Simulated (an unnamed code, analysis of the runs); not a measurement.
# (CH2)4 chain with amine ends, between Au (111) faces with adatoms: one junction on several settings, part 4 of 4

Which setting matters most for the conductance?

unnamed code; DFT PBE, plane waves, PAW; relaxation of a junction, electrodes held but for their tips (the session's first sound run).

So far, conductance of the junction (G₀): step 3 (transmission between the leads, setting PBE, 4x4, 420 eV …) 0.00244; step 11 (k-mesh 2×2×1) 0.00159; step 13 (k-mesh 6×6×1) 0.00205; step 15 (cutoff 280 eV) 0.00232; step 17 (cutoff 340 eV) 0.00242.

## (20) Transmission between the leads, 92 atoms (continued)

Level of this step: DFT PBE, plane waves, PAW; transmission of a junction between electrodes (unnamed code).

Transmission, one spin against energy, zero at the Fermi level:

```tsv
energy (eV)	transmission, one spin
-0.420	0.00288
-0.385	0.00244
-0.350	0.00227
-0.315	0.00224
-0.280	0.00224
-0.245	0.00226
-0.210	0.00228
-0.175	0.00230
-0.140	0.00233
-0.105	0.00236
-0.070	0.00239
-0.035	0.00244
0.000	0.00251
0.035	0.00260
0.070	0.00272
0.105	0.00288
0.140	0.00314
0.175	0.00363
0.210	0.00591
0.245	0.00441
0.280	0.00204
0.315	0.00149
0.350	0.00135
0.385	0.00130
0.420	0.00129
```

The conductance is 0.00253 G₀. The conductance lies +3.6 % from that of the first transmission run. The lead's Hamiltonian steps by 28.7 meV, which the program calls too much for a lead. The largest term of the program's error estimate is 64 %, from the k-mesh.

## (21) The series together

Times are for 1 × NVIDIA GB200 with 16 threads of Arm Neoverse V2, shared host. The runs compared:

```tsv
no.	setting	conductance at 300 K (G₀)	step of the lead's Hamiltonian (meV)	time	memory (GiB)
1	PBE, 4x4, 420 eV	0.002443	45	2.7 min	9.3
2	LDA	0.002616	42.1	2.7 min	9.6
3	RPBE	0.002318	46.6	2.7 min	9.0
4	Gamma alone	0.01961	240.8	10 s	5.6
5	mesh 2x2	0.001591	44.4	75 s	6.2
6	mesh 6x6	0.002054	41.6	4.6 min	13
7	cutoff 280 eV	0.002316	44.8	78 s	4.5
8	cutoff 340 eV	0.002416	45	96 s	5.3
9	three more layers	0.002531	28.7	2.4 min	9.3
```

The runs together. Transmission against energy, zero at the Fermi level:

```tsv
energy (eV)	PBE, 4x4, 420 eV	RPBE	Gamma alone	mesh 6x6	cutoff 280 eV	three more layers
-0.420	0.00313	0.00318	0.00268	0.00258	0.00266	0.00288
-0.350	0.00229	0.00226	0.00267	0.00240	0.00215	0.00227
-0.315	0.00224	0.00216	0.00267	0.00244	0.00202	0.00224
-0.245	0.00224	0.00215	0.00267	0.00266	0.00208	0.00226
-0.175	0.00210	0.00249	0.00334	0.00500	0.00212	0.00230
-0.105	0.00229	0.00219	0.00650	0.00377	0.00219	0.00236
-0.070	0.00236	0.00226	0.00938	0.0025	0.00220	0.00239
0.000	0.00241	0.00229	0.0204	0.00191	0.00240	0.00251
0.070	0.00257	0.00242	0.0281	0.00192	0.00246	0.00272
0.105	0.00260	0.00243	0.0205	0.00194	0.00256	0.00288
0.175	0.00310	0.00283	0.00511	0.00195	0.00299	0.00363
0.245	0.00527	0.00400	0.00117	0.00199	0.00524	0.00441
0.315	0.00175	0.00176	4.0e-4	0.00215	0.00144	0.00149
0.350	0.00138	0.00135	2.8e-4	0.00225	0.00126	0.00135
0.420	0.00128	0.00126	1.7e-4	0.00279	0.00120	0.00129
```

The runs together. Table of open channels of the lead by energy, zero at the Fermi level:

```tsv
energy (eV)	PBE, 4x4, 420 eV	RPBE	Gamma alone	mesh 6x6	cutoff 280 eV	three more layers
-0.420	5.81	5.81	7	6.42	6.56	6.56
-0.385	6.56	6.56	7	6.42	6.56	6.56
-0.350	6.56	6.56	7	6.75	6.56	6.56
-0.315	6.44	6.56	7	6.75	6.5	7.31
-0.280	6.5	6.44	7	7.42	7.69	7.69
-0.245	7.69	7.69	7	7.42	7.69	7.69
-0.210	7.69	7.69	7	7.42	7.69	7.69
-0.175	7.44	7.19	6	7.25	7.69	7.69
-0.140	7.69	7.69	6	7.25	7.69	7.69
-0.105	7.69	7.69	6	7.14	7.69	7.69
-0.070	7.62	7.56	6	7.19	7.69	7.69
-0.035	7.69	7.69	6	7.25	7.69	7.69
0.000	7.69	7.69	6	7.25	7.44	7.69
0.035	7.69	7.69	6	7.25	7.69	7.69
0.070	7.69	7.69	6	6.92	7.69	7.69
0.105	7.44	7.44	6	7.14	7.69	7.69
0.140	7.69	7.69	6	7.25	7.69	7.69
0.175	7.69	7.69	6	7.25	7.69	7.69
0.210	7.69	7.69	6	7.25	7.69	7.69
0.245	7.69	7.69	6	7.25	7.31	7.31
0.280	7.31	7.31	6	7.25	7.31	7.31
0.315	7.31	7.31	6	7.25	7.31	7.31
0.350	7.31	7.31	6	7.25	7.31	7.31
0.385	7.31	7.31	6	7.19	7.31	7.31
0.420	7.31	7.31	6	7.25	7.31	7.31
```

## (22) Landauer integrals, 92 atoms

This step: Landauer integrals over the computed T(E), interpolated linearly between its energies (analysis of the runs above).

The thermopower is -7.46 μV/K. The Lorenz ratio is 1.04, where the Wiedemann-Franz law gives 1. These values rest on a semilocal level alignment and on the mesh across the current.

## (23) Outcome

* conductance, PBE, 4x4, 420 eV: 0.00244 G₀ (one error term of 61 %, so a rough value at best)
* thermopower, PBE, 4x4, 420 eV: -4.93 μV/K (rough, as the conductance is)
* conductance, LDA: 0.00262 G₀ (one error term of 62 %, so a rough value at best)
* thermopower, LDA: -5.86 μV/K (rough, as the conductance is)
* conductance, RPBE: 0.00232 G₀ (one error term of 58 %, so a rough value at best)
* thermopower, RPBE: -4.00 μV/K (rough, as the conductance is)
* conductance, Gamma alone: 0.0196 G₀ (one error term of 375 %, so a rough value at best)
* thermopower, Gamma alone: -39.9 μV/K (rough, as the conductance is)
* conductance, mesh 2x2: 0.00159 G₀ (one error term of 260 %, so a rough value at best)
* thermopower, mesh 2x2: 4.03 μV/K (rough, as the conductance is)
* conductance, mesh 6x6: 0.00205 G₀ (one error term of 180 %, so a rough value at best)
* thermopower, mesh 6x6: 21.6 μV/K (rough, as the conductance is)
* conductance, cutoff 280 eV: 0.00232 G₀ (one error term of 64 %, so a rough value at best)
* thermopower, cutoff 280 eV: -6.25 μV/K (rough, as the conductance is)
* conductance, cutoff 340 eV: 0.00242 G₀ (one error term of 61 %, so a rough value at best)
* thermopower, cutoff 340 eV: -4.91 μV/K (rough, as the conductance is)
* conductance, three more layers: 0.00253 G₀ (one error term of 64 %, so a rough value at best)
* thermopower, three more layers: -7.46 μV/K (rough, as the conductance is)

In words: Against the base run the conductance moves most with Gamma alone (703 %), mesh 2x2 (35 %) and mesh 6x6 (16 %), and least with cutoff 340 eV (1.1 %). Among the settings finer than the base, mesh 6x6 moves it by 15.9 % and three more layers moves it by 3.6 %, so the base run is not converged to a few per cent. The thicker cell was relaxed anew, so its change holds a change of geometry too. The thermopower takes values from -40 to 22 μV/K over these settings; 7 of 9 runs give a negative sign. Semilocal functionals put a molecule's frontier levels too near the Fermi level, so conductances off resonance usually come out too high. The mesh of 4 × 4 points across the current is coarse: where the lead's channel count steps, T(E) can show bumps that belong to the mesh. Transport is coherent and elastic here: the atoms are frozen, so scattering by vibrations plays no part. The free region is short: held atoms still bear up to 0.5 eV/Å after a relaxation. Spin-orbit coupling is left out, which matters for the bands of heavy atoms. In 9 runs the program finds the step of the lead's Hamiltonian too large, so longer leads may change the transmission. One term of the program's error estimate for a conductance, of a junction or of the perfect wire, reaches 375 % in this session. A cell with an odd number of electrons ran without spin; a level of the scatterer near the Fermi level could split if spin were allowed. The program marked the mesh across the current as unconverged (Gamma alone): one point across may be too few, as where atoms come near their images or a face has no vacuum.

[Logs are printed without paths, hosts, clocks, repeated set-up lines and the standing remarks that a program may print on its own settings, such as how far it seeks lower states.]

[Hosts, paths, dates, database ids (printed as entryN), source tags and the programs' standing remarks are cut or masked in the printed files.]
